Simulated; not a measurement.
# Simulated STM of Au(211), part 2 of 4

Wanted: filled- and empty-state images of Au(211).

Plane-wave DFT, PBE, built-in PAW (the session's first sound run).

So far, work function, upper face (eV): step 2 (relaxation) 5.09.

## 3. Band densities for the images

This step: plane-wave DFT, PBE, built-in PAW; Tersoff-Hamann images.

In the Tersoff-Hamann model the current follows the density of the states between the Fermi level and the bias, at the tip's place. That density is a faint tail, so the mesh is dense, empty bands are added and converged tightly, and narrow windows give the spectrum.

input.yaml

```yaml
crystal:
  lattice:
    - [2.88499567, 0.0, 0.0]
    - [0.0, 7.06676729, 0.0]
    - [0.0, 0.0, 25.3282651255]
  atoms:
    - { symbol: Au, position: [0.5, 0.0, 0.3355934549] }
    - { symbol: Au, position: [0.0, 0.66666667, 0.3684747639] }
    - { symbol: Au, position: [0.5, 0.33333333, 0.4013560729] }
    - { symbol: Au, position: [0.0, 0.0026189714, 0.4376242694] }
    - { symbol: Au, position: [0.5, 0.6608517259, 0.4721743596] }
    - { symbol: Au, position: [0.0, 0.3226927186, 0.5070685537] }
    - { symbol: Au, position: [0.5, -0.0104160596, 0.5409646968] }
    - { symbol: Au, position: [0.0, 0.6459525042, 0.5732961476] }
    - { symbol: Au, position: [0.5, 0.3180083007, 0.6157770721] }
    - { symbol: Au, position: [0.0, -0.0054386729, 0.646161083] }
    - { symbol: Au, position: [0.5, 0.6639724155, 0.6720011312] }
kpoints:
  mp_grid: { grid: [20, 10, 1] }
hamiltonian:
  xc: pbe
scf:
  occupations: { method: fermi_dirac, width: 0.05 }
  convergence: { dr2_threshold: 1.0e-09 }
  n_extra_bands: 23
efield:
  axis: 3
  dipole_correction: true
  ramp_position: 0.97
  ramp_width: 0.06
output:
  band_densities:
    - { e_range: [-0.1, 0] }
    - { e_range: [-0.5, 0] }
    - { e_range: [-1.0, 0] }
    - { e_range: [0, 0.1] }
    - { e_range: [0, 0.5] }
    - { e_range: [0, 1.0] }
    - { e_range: [-2.0, -1.8] }
    - { e_range: [-1.8, -1.6] }
    - { e_range: [-1.6, -1.4] }
    - { e_range: [-1.4, -1.2] }
    - { e_range: [-1.2, -1.0] }
    - { e_range: [-1.0, -0.8] }
    - { e_range: [-0.8, -0.6] }
    - { e_range: [-0.6, -0.4] }
    - { e_range: [-0.4, -0.2] }
    - { e_range: [-0.2, 0.0] }
    - { e_range: [0.0, 0.2] }
    - { e_range: [0.2, 0.4] }
    - { e_range: [0.4, 0.6] }
    - { e_range: [0.6, 0.8] }
    - { e_range: [0.8, 1.0] }
    - { e_range: [1.0, 1.2] }
    - { e_range: [1.2, 1.4] }
    - { e_range: [1.4, 1.6] }
    - { e_range: [1.6, 1.8] }
    - { e_range: [1.8, 2.0] }
  band_residual_tolerance: 0.0001
  dos: { projected: true, e_range: [-5, 4] }
  write_potential: true
  write_density: true
  volumetric_format: npy
```

Command:

```bash
> dft run input.yaml --threads 4 --pin off --max-ram 12288MiB --backend cpu --events-out ev --progress --plain --runs-dir out
```

Numbers of over 12 decimals in the logs are rounded to 6 here.

Log:

```text
[...]
Crystal: 11 atoms, lattice volume = 516.382 Å³
Basis set: ecut = 420 eV, 10067 PW (Γ)
Bands: 128, of which v1, the nominal top of the filled ones, is band 105 counted from 1 (104 counted from 0)
Symmetry: 2 space group operations
[...]
k-points: 66 of 200 (time reversal used)
[...]
SCF iter   1: F=—  HF=-144640.532738 eV  |F-HF|=—  |Δ(HF+E_count)|=         —  Δρ=2.55e-3  dr2=5.39e-1  ethr=1.77e-3  p=-0.000 e·Å  D=-1.62e-5 V/Å  ΔV_dip=0.00 eV  dr2_dipole=4.85e-4  V_vac-E_F(+/−)=4.67/4.67 eV  ⟨swp⟩=7.0  Hψ=34560  notcnv=0  defer=543
[...]
SCF iter   9: F=-144640.512562 eV  HF=-144640.512562 eV  |F-HF|=2.50e-9  |Δ(HF+E_count)|=   5.65e-9  Δρ=4.06e-7  dr2=9.19e-10  ethr=1.00e-12  p=-0.002 e·Å  D=-8.05e-4 V/Å  ΔV_dip=0.02 eV  dr2_dipole=2.32e-12  V_vac-E_F(+/−)=5.11/5.09 eV  ⟨swp⟩=20.3  Hψ=49873  notcnv=0
SCF 1 converged in 9 iterations: F = -144640.512562 eV  dr2 = 9.19e-10
[...]
SCF converged after 9 iterations
Free energy (F): -144640.512562 eV
[...]
Internal energy: -144640.484778 eV  (E = F + TS)
E sigma→0 (E₀):  -144640.498670 eV
Entropy (-TS):   -0.027785 eV (-2.526 meV/atom)
Fermi energy:    4.159979 eV
Dipole field:    D = -0.000803 V/Å  (p = -0.002292 e·Å, saw-weighted, corrected)
Work function:   Φ+ = 5.1147 eV   Φ− = 5.0943 eV
[...]
--- Band table (eV; the first three rows and the last of 66) ---
  k-point 0: bands = [... 101 lower, 2.3365, 2.6481, 2.7457, 2.8023, 2.9673, 3.4110, 4.2920, 4.3998, ... 19 higher]
  k-point 1: bands = [... 101 lower, 2.4374, 2.5349, 2.6375, 2.7329, 2.9261, 3.7255, 3.9404, 4.6637, ... 19 higher]
  k-point 2: bands = [... 101 lower, 2.3222, 2.6099, 2.6991, 2.7849, 3.0039, 3.4683, 4.4306, 4.7827, ... 19 higher]
  k-point 65: bands = [... 101 lower, 4.5916, 4.6300, 4.8307, 4.9460, 5.3605, 5.6365, 6.3760, 6.7973, ... 19 higher]
--- Band densities, each state counted as filled ---
  window                                       electrons  max residual (eV)  cut levels
  e_range: [-0.1, 0]                            0.270000             3.9e-6           0
  e_range: [-0.5, 0]                            1.600000             3.9e-6           0
  e_range: [-1, 0]                              3.180000             3.9e-6           0
  e_range: [0, 0.1]                             0.410000             8.8e-6           0
  e_range: [0, 0.5]                             1.680000             3.0e-5           0
  e_range: [0, 1]                               3.690000             3.8e-5           0
  e_range: [-2, -1.8]                           5.580000             2.5e-6           0
  e_range: [-1.8, -1.6]                         3.620000             2.5e-6           0
  e_range: [-1.6, -1.4]                         1.780000             2.3e-6           0
  e_range: [-1.4, -1.2]                         0.720000             2.2e-6           0
  e_range: [-1.2, -1]                           0.850000             2.1e-6           0
  e_range: [-1, -0.8]                           0.420000             2.0e-6           0
  e_range: [-0.8, -0.6]                         0.850000             2.0e-6           0
  e_range: [-0.6, -0.4]                         0.570000             1.9e-6           0
  e_range: [-0.4, -0.2]                         0.610000             2.5e-6           0
  e_range: [-0.2, 0]                            0.730000             3.9e-6           0
  e_range: [0, 0.2]                             0.780000             2.0e-5           0
  e_range: [0.2, 0.4]                           0.680000             2.0e-5           0
  e_range: [0.4, 0.6]                           0.640000             3.8e-5           0
  e_range: [0.6, 0.8]                           0.820000             3.0e-5           0
  e_range: [0.8, 1]                             0.770000             3.4e-5           0
  e_range: [1, 1.2]                             0.780000             2.8e-5           0
  e_range: [1.2, 1.4]                           0.540000             3.3e-5           0
  e_range: [1.4, 1.6]                           0.610000             3.2e-5           0
  e_range: [1.6, 1.8]                           0.890000             2.6e-5           0
  e_range: [1.8, 2]                             0.550000             2.2e-5           0
```

Wall time 3.5 min (4 threads of Arm Neoverse V1, shared host); peak memory 4.5 GiB; 14 min of CPU time.

In the SCF lines HF is the Harris–Foulkes energy and dr2 the Hartree energy of the density residual, in eV; the loop may stop once dr2 is under the threshold and the program's other checks hold. Hψ counts applications of the Hamiltonian.

Numbers from this step:

* energy at zero smearing: -144640.4987 eV
* work function, upper face: 5.115 eV
* work function, lower face: 5.094 eV
* dipole along the normal: -0.002292 e·Å
* decay constant at -0.1 V: 1.252 Å⁻¹
* decay constant at -0.5 V: 1.249 Å⁻¹
* decay constant at -1 V: 1.261 Å⁻¹
* decay constant at +0.1 V: 1.245 Å⁻¹
* decay constant at +0.5 V: 1.195 Å⁻¹
* decay constant at +1 V: 1.136 Å⁻¹
* step between the vacuum levels: 0.02035 eV

Tip height over the top atom over a1 and a2. Constant current at the density 6.068e-05 e/Å^3, sample bias +0.5 V.

Ten even steps from '0' (2.36 Å) to '9' (3.34 Å):
```
44444444444444444444
55555666666666665555
66667777777777777666
77777888888888887777
88888888999998888888
99999999999999999999
99999999999999999999
99999999999999999999
99999999999999999999
88888999999999998888
88888888888888888888
77777777777777777777
55555666666666665555
44444444444444444444
22222223333333222222
11111111111111111111
00000000000000000000
00000000000000000000
00000000000000000000
11110000000000000111
11111111111111111111
22222222222222222222
33333333222223333333
44444333333333334444
```
Columns: a1 from 0 to 0.95; rows upwards: a2 from 0 to 0.958.

Tip height over the top atom over a1 and a2. Constant current at the density 5.120e-07 e/Å^3, sample bias +0.5 V.

Ten even steps from '0' (4.57 Å) to '9' (5.23 Å):
```
55555555555555555555
66666666666666666666
77777777777777777777
88888888888888888888
99999999999999999999
99999999999999999999
99999999999999999999
99999999999999999999
99999999999999999999
99999999999999999999
88888888888888888888
77777777777777777777
66666666666666666666
55555555555555555555
33444444444444444443
22222222222222222222
11111111111111111111
00000000000000000000
00000000000000000000
00000000000000000000
00000000000000000000
11111111111111111111
22222222222222222222
44444444444444444444
```
Columns: a1 from 0 to 0.95; rows upwards: a2 from 0 to 0.958.

Tip height over the top atom over a1 and a2. Constant current at the density 2.208e-06 e/Å^3, sample bias +1 V.

Ten even steps from '0' (4.46 Å) to '9' (5.25 Å):
```
66666666666666666666
77777777777777777777
88888888888888888888
88888888888888888888
99999999999999999999
99999999999999999999
99999999999999999999
99999999999999999999
99999999999999999999
99999999999999999999
88888888888888888888
77777777777777777777
66666666666666666666
55555555555555555555
33333344444444433333
22222222222222222222
11111111111111111111
00000000000000000000
00000000000000000000
00000000000000000000
11111111111111111111
22222222222222222222
33333333333333333333
44444444444444444444
```
Columns: a1 from 0 to 0.95; rows upwards: a2 from 0 to 0.958.

Tip height over the top atom over a1 and a2. Constant current at the density 2.990e-07 e/Å^3, sample bias -0.5 V.

Ten even steps from '_' (4.71 Å) to '@' (5.18 Å):
```
****************************************
########################################
%%%%%%%%%%%%%%%%%%%%%%%%%%%%%%%%%%%%%%%%
%%%%%%%%%%%%%%%%%%%%%%%%%%%%%%%%%%%%%%%%
@@@@@@@@@@@@@@@@@@@@@@@@@@@@@@@@@@@@@@@@
@@@@@@@@@@@@@@@@@@@@@@@@@@@@@@@@@@@@@@@@
@@@@@@@@@@@@@@@@@@@@@@@@@@@@@@@@@@@@@@@@
@@@@@@@@@@@@@@@@@@@@@@@@@@@@@@@@@@@@@@@@
@@@@@@@@@@@@@@@@@@@@@@@@@@@@@@@@@@@@@@@@
%%%%%%%%%%%%%%%%%%%%%%%%%%%%%%%%%%%%%%%%
########################################
****************************************
++++++++++++++++++++++++++++++++++++++++
--------------==============------------
::::::::::::::::::::::::::::::::::::::::
........................................
________________________________________
________________________________________
________________________________________
________________________________________
........................................
::::::::::::::::::::::::::::::::::::::::
========================================
++++++++++++++++++++++++++++++++++++++++
```
Columns: a1 from 0 to 0.95; rows upwards: a2 from 0 to 0.958.

Density over a1 and a2. Constant height 5 Å over the top atom, sample bias -0.1 V.

Values in units of 1e-8 e/Å³, 12 rows by 16 columns, each cell a mean:
```
6.4 6.4 6.4 6.4 6.5 6.5 6.5 6.5 6.5 6.5 6.5 6.5 6.5 6.4 6.4 6.4
7.8 7.8 7.9 7.9 7.9 8.0 8.0 8.0 8.0 8.0 8.0 8.0 7.9 7.9 7.9 7.8
8.7 8.7 8.7 8.8 8.8 8.9 8.9 8.9 8.9 8.9 8.9 8.9 8.8 8.7 8.7 8.7
8.5 8.5 8.6 8.6 8.7 8.7 8.8 8.8 8.8 8.8 8.8 8.7 8.7 8.6 8.6 8.5
7.4 7.4 7.4 7.4 7.5 7.6 7.6 7.6 7.6 7.6 7.6 7.5 7.5 7.4 7.4 7.4
5.6 5.6 5.6 5.6 5.7 5.7 5.7 5.8 5.8 5.8 5.7 5.7 5.7 5.6 5.6 5.6
3.8 3.8 3.9 3.9 3.9 3.9 3.9 3.9 3.9 3.9 3.9 3.9 3.9 3.9 3.9 3.8
2.6 2.6 2.6 2.7 2.7 2.7 2.7 2.7 2.7 2.7 2.7 2.7 2.7 2.7 2.6 2.6
2.2 2.2 2.2 2.2 2.2 2.2 2.2 2.2 2.2 2.2 2.2 2.2 2.2 2.2 2.2 2.2
2.5 2.5 2.5 2.5 2.5 2.5 2.5 2.5 2.5 2.5 2.5 2.5 2.5 2.5 2.5 2.5
3.5 3.5 3.5 3.5 3.5 3.5 3.5 3.5 3.5 3.5 3.5 3.5 3.5 3.5 3.5 3.5
4.9 4.9 4.9 4.9 4.9 4.9 4.9 4.9 4.9 4.9 4.9 4.9 4.9 4.9 4.9 4.9
```
Columns: a1 from 0 to 0.95; rows upwards: a2 from 0 to 0.958.

Table of local density of states 4 A over the top atom by energy, zero at the Fermi level; values in e/(Å³ eV):

```csv
energy (eV),mean over the cell,over Au (atom 11)
-1.90,4.9e-6,1.2e-5
-1.70,3.7e-6,8.6e-6
-1.50,2.3e-6,5.2e-6
-1.30,4.6e-6,9.8e-6
-1.10,5.4e-6,1.1e-5
-0.90,4.7e-6,9.6e-6
-0.70,9.7e-6,1.7e-5
-0.50,8.6e-6,1.6e-5
-0.30,4.5e-6,7.4e-6
-0.10,9.7e-6,1.7e-5
-0.05,6.8e-6,1.2e-5
0.05,9.2e-6,1.8e-5
0.10,9.1e-6,1.7e-5
0.30,1.4e-5,2.9e-5
0.50,1.9e-5,3.9e-5
0.70,3.2e-5,6.6e-5
0.90,3.5e-5,7.2e-5
1.10,3.0e-5,5.3e-5
1.30,3.2e-5,6.6e-5
1.50,2.5e-5,4.5e-5
1.70,3.9e-5,7.0e-5
1.90,2.8e-5,5.1e-5
```

States from -1 to 0 eV. Planar mean of the window's density against height over the top atom:

| height over the top atom (Å) | planar mean of the window's density (e/Å³) |
| --- | --- |
| 1.50 | 0.00282 |
| 1.75 | 0.00167 |
| 2.00 | 9.5e-4 |
| 2.25 | 5.4e-4 |
| 2.50 | 3.0e-4 |
| 2.75 | 1.6e-4 |
| 3.00 | 9.0e-5 |
| 3.25 | 4.9e-5 |
| 3.50 | 2.6e-5 |
| 3.75 | 1.4e-5 |
| 4.00 | 7.4e-6 |
| 4.25 | 3.9e-6 |
| 4.50 | 2.1e-6 |
| 4.75 | 1.1e-6 |
| 5.00 | 5.8e-7 |
| 5.25 | 3.1e-7 |
| 5.50 | 1.6e-7 |
| 5.75 | 8.5e-8 |
| 6.00 | 4.5e-8 |
| 6.25 | 2.4e-8 |
| 6.50 | 1.2e-8 |
| 6.75 | 6.5e-9 |

Projected DOS per atom over height of the atomic layer and energy from the Fermi level. Layers: Au Au Au Au Au Au Au Au Au Au Au from below.

Values in states/eV, 22 rows by 11 columns, each cell a mean:
```
0.09 0.11 0.12 0.11 0.11 0.10 0.11 0.11 0.12 0.12 0.11
0.23 0.16 0.14 0.17 0.20 0.25 0.21 0.18 0.15 0.18 0.25
0.18 0.18 0.18 0.19 0.20 0.19 0.20 0.19 0.18 0.19 0.18
0.20 0.22 0.20 0.15 0.20 0.18 0.19 0.16 0.20 0.20 0.21
0.17 0.19 0.21 0.18 0.19 0.22 0.19 0.18 0.19 0.18 0.17
0.18 0.20 0.24 0.21 0.20 0.18 0.19 0.20 0.23 0.18 0.17
0.21 0.20 0.18 0.23 0.22 0.19 0.21 0.22 0.17 0.18 0.20
0.29 0.22 0.23 0.26 0.24 0.22 0.23 0.26 0.23 0.21 0.27
0.30 0.26 0.23 0.25 0.23 0.25 0.23 0.25 0.22 0.25 0.28
0.28 0.27 0.23 0.24 0.26 0.23 0.27 0.24 0.23 0.27 0.27
0.31 0.31 0.24 0.28 0.23 0.23 0.25 0.27 0.24 0.32 0.29
0.32 0.30 0.25 0.27 0.23 0.23 0.24 0.26 0.25 0.32 0.31
0.39 0.33 0.29 0.26 0.25 0.24 0.25 0.28 0.31 0.37 0.40
1.24 1.12 1.10 0.81 0.71 0.68 0.68 0.81 1.18 1.24 1.29
3.23 2.61 2.37 2.47 2.42 2.61 2.51 2.42 2.18 2.50 2.89
3.60 3.21 2.33 2.09 1.89 2.35 1.98 1.98 2.44 3.22 3.16
3.24 2.67 2.32 1.86 2.01 1.98 2.23 1.86 2.38 2.72 3.00
3.06 2.42 2.52 1.90 1.93 1.77 1.84 1.96 2.69 2.47 2.77
2.77 2.27 2.36 1.92 1.87 1.99 1.93 1.82 2.28 2.14 2.68
2.34 2.65 2.59 2.01 2.37 2.32 2.29 2.00 2.51 2.36 2.39
2.10 2.33 2.61 2.21 2.47 2.17 2.54 2.10 2.57 2.12 2.00
1.33 1.96 1.90 2.20 2.33 2.32 2.46 2.27 1.94 1.99 1.84
```
Columns: height of the atomic layer (Å) from 8.5 to 17.0 (not evenly spaced); rows upwards: energy from the Fermi level (eV) from -4.97 to 3.92.

Band density in the cb plane at fractional x = 0.500, with atoms of Au within 0.2 Å of it.

Ten steps, logarithmic in the rise over the least value, from '0' (0.00 × 1e-3 Å⁻³) to '9' (8.32 × 1e-3 Å⁻³), each cell a mean:
```
12467789753234444468897764445555443210000000
12457777642234444456776654345555543210000000
12346665433233444444555443334455554210000000
11245555443334445544444433223456664321000000
01234555554434567765444443224687765321000000
01123455555445679886444443235798775421000000
00123455555445789976444443236898665421000000
00123345544445778765434444335787664321000000
00112344444445666665433444444567654210000000
00012234445555556554333455655566543210000000
00011233457776555554433467766655432100000000
00011234568998544454444468887654321100000000
00011234567997444445444457996654321000000000
00112344568887544444444468997543211000000000
01123455567777543344555457787543221000000000
01234566555665433345565555555443321000000000
12345677544444433345666654444444321100000000
12456678753344433456677764444554432100000000
12467689863234444457898865445555432110000000
```
Columns run along c (16.0 Å, from fractional 0.24 to 0.87 of the cell), rows up along b (7.1 Å). Atoms in or near the plane, at fractional coordinates: Au at (0.34, 0.00), Au at (0.40, 0.33), Au at (0.47, 0.66), Au at (0.54, 0.99), Au at (0.62, 0.32), Au at (0.67, 0.66).

Band density in the cb plane at fractional x = 0.500, with atoms of Au within 0.2 Å of it.

Ten steps, logarithmic in the rise over the least value, from '0' (0.000 Å⁻³) to '9' (0.051 Å⁻³), each cell a mean:
```
12457789863344444457898764445555432110000000
12356778743334444456787654444555432210000000
11345665433334444444565543334445543210000000
01234554443334556554444443333566654310000000
01123445554445568765444443334787765321000000
00123445555445679886444444336898775321000000
00123445555445789975444444336898765321000000
00112345554445678864334444335787765321000000
00012344554444566654334444444677654210000000
00011234455555455544333445555566543210000000
00011234457876544444333457776555432100000000
00011234557987544444433457887654321100000000
00011234567996444444443357996654321000000000
00112344567886543444444468996543211000000000
01123455566776543344444457786543221000000000
01234566555555433334555555555544321000000000
11346777644444443345666554444544321100000000
12356788753344443345787754445554432100000000
12457789863344444457898864445555432100000000
```
Columns run along c (16.0 Å, from fractional 0.24 to 0.87 of the cell), rows up along b (7.1 Å). Atoms in or near the plane, at fractional coordinates: Au at (0.34, 0.00), Au at (0.40, 0.33), Au at (0.47, 0.66), Au at (0.54, 0.99), Au at (0.62, 0.32), Au at (0.67, 0.66).

Band density in the cb plane at fractional x = 0.500, with atoms of Au within 0.2 Å of it.

Values in units of 1e-2 Å⁻³, 10 rows by 16 columns, each cell a mean:
```
0.3 2.4 5.0 1.7 0.5 0.7 0.9 5.3 3.1 0.6 0.9 0.9 0.3 0.0 0.0 0.0
0.1 0.9 1.3 0.5 0.4 0.9 0.9 1.2 1.1 0.4 0.6 1.3 0.6 0.1 0.0 0.0
0.1 0.4 0.8 0.8 0.6 2.8 3.8 0.8 0.7 0.4 2.3 4.5 1.5 0.1 0.0 0.0
0.0 0.2 0.8 0.9 0.7 4.2 5.8 0.7 0.7 0.5 3.9 5.6 1.7 0.1 0.0 0.0
0.0 0.2 0.6 0.8 0.8 1.6 1.9 0.5 0.6 0.7 1.3 2.7 0.8 0.1 0.0 0.0
0.0 0.1 0.5 1.7 3.2 0.8 0.7 0.6 0.7 2.6 1.7 0.9 0.3 0.0 0.0 0.0
0.0 0.1 0.5 2.4 6.6 0.8 0.7 0.7 0.7 6.3 2.6 0.6 0.1 0.0 0.0 0.0
0.1 0.4 0.9 2.0 3.4 0.7 0.6 0.7 0.8 4.0 2.2 0.5 0.1 0.0 0.0 0.0
0.2 1.2 2.5 0.9 0.9 0.6 0.5 1.5 1.2 0.9 0.9 0.6 0.1 0.0 0.0 0.0
0.3 2.5 6.0 2.5 0.5 0.7 0.7 5.5 3.5 0.7 0.9 0.8 0.2 0.0 0.0 0.0
```
Columns run along c (16.0 Å, from fractional 0.24 to 0.87 of the cell), rows up along b (7.1 Å). Atoms in or near the plane, at fractional coordinates: Au at (0.34, 0.00), Au at (0.40, 0.33), Au at (0.47, 0.66), Au at (0.54, 0.99), Au at (0.62, 0.32), Au at (0.67, 0.66).

By hand: a state at energy E under a flat barrier decays with κ = 0.512 √(barrier in eV) Å⁻¹. For the window at +0.1 V the mean barrier is 5.11 − (+0.05) = 5.06 eV, so κ = 1.15 Å⁻¹ for states at the zone centre; the fit gives 1.24 Å⁻¹. It is larger, as for states with momentum along the surface, which decay faster.

Over the biases and setpoints the corrugation runs from 0.47 to 1.2 Å.

[end of part 2 of 4]

[Logs are printed without paths, hosts, clocks, repeated set-up lines and the standing remarks that a program may print on its own settings, such as how far it seeks lower states.]

[Hosts, paths, dates, database ids (printed as entryN), source tags and the programs' standing remarks are cut or masked in the printed files.]
